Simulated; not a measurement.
```
! title: SnO2 monolayer (2H): from the cell to its phonons
! method: DFT PBE, scalar-relativistic, plane waves, PAW
! program: unnamed code
! settings of one run: cutoff 420 eV, 12×12×1 k-mesh, 6×6×1 q-mesh, fixed occupations
! cost: 5 runs, 15 min in all on 4 threads of Arm Neoverse V1, shared host (the runs of this entry)
! notes: Values taken over the cell’s volume include its vacuum. The program’s warnings: phonon interpolation lacks quadrupole term, symmetry narrowed by fft grid and vibrations at or below zero. In a sheet or slab the interpolated bending branch near Γ is rough, since the rotational sum rule isn’t imposed. Spin-orbit coupling is left out, which can matter for the heavy elements here. The starting cell was built on a prototype and not taken from a measurement. These are harmonic frequencies at zero temperature: anharmonic shifts, linewidths and thermal expansion are left out.
! space group after relaxation (within 0.01 Å): P-6m2
! area per atom: 2.78 Å²
! gap on the k-mesh: 0.651 eV
! highest optical mode at the zone centre (no LO-TO term): 619 cm⁻¹
! lowest optical zone-centre mode: -74.8 cm⁻¹
! largest Born charge (third of the trace): 2.97 e
! lowest mode on the q mesh (acoustic modes at Γ apart): -74.8 cm⁻¹
! highest frequency on the path or at a solved wavevector: 619 cm⁻¹
! imaginary modes on the 6×6×1 q mesh: yes
CELL_PARAMETERS angstrom
3.10194 0.00000 0.00000
-1.55097 2.68636 0.00000
0.00000 0.00000 28.70000
ATOMIC_POSITIONS crystal
Sn 0.33333 0.66667 0.34843
O 0.66667 0.33333 0.39130
O 0.66667 0.33333 0.30556
```

[Logs are printed without paths, hosts, clocks, repeated set-up lines and the standing remarks that a program may print on its own settings, such as how far it seeks lower states.]

[Hosts, paths, dates, database ids (printed as entryN), source tags and the programs' standing remarks are cut or masked in the printed files.]
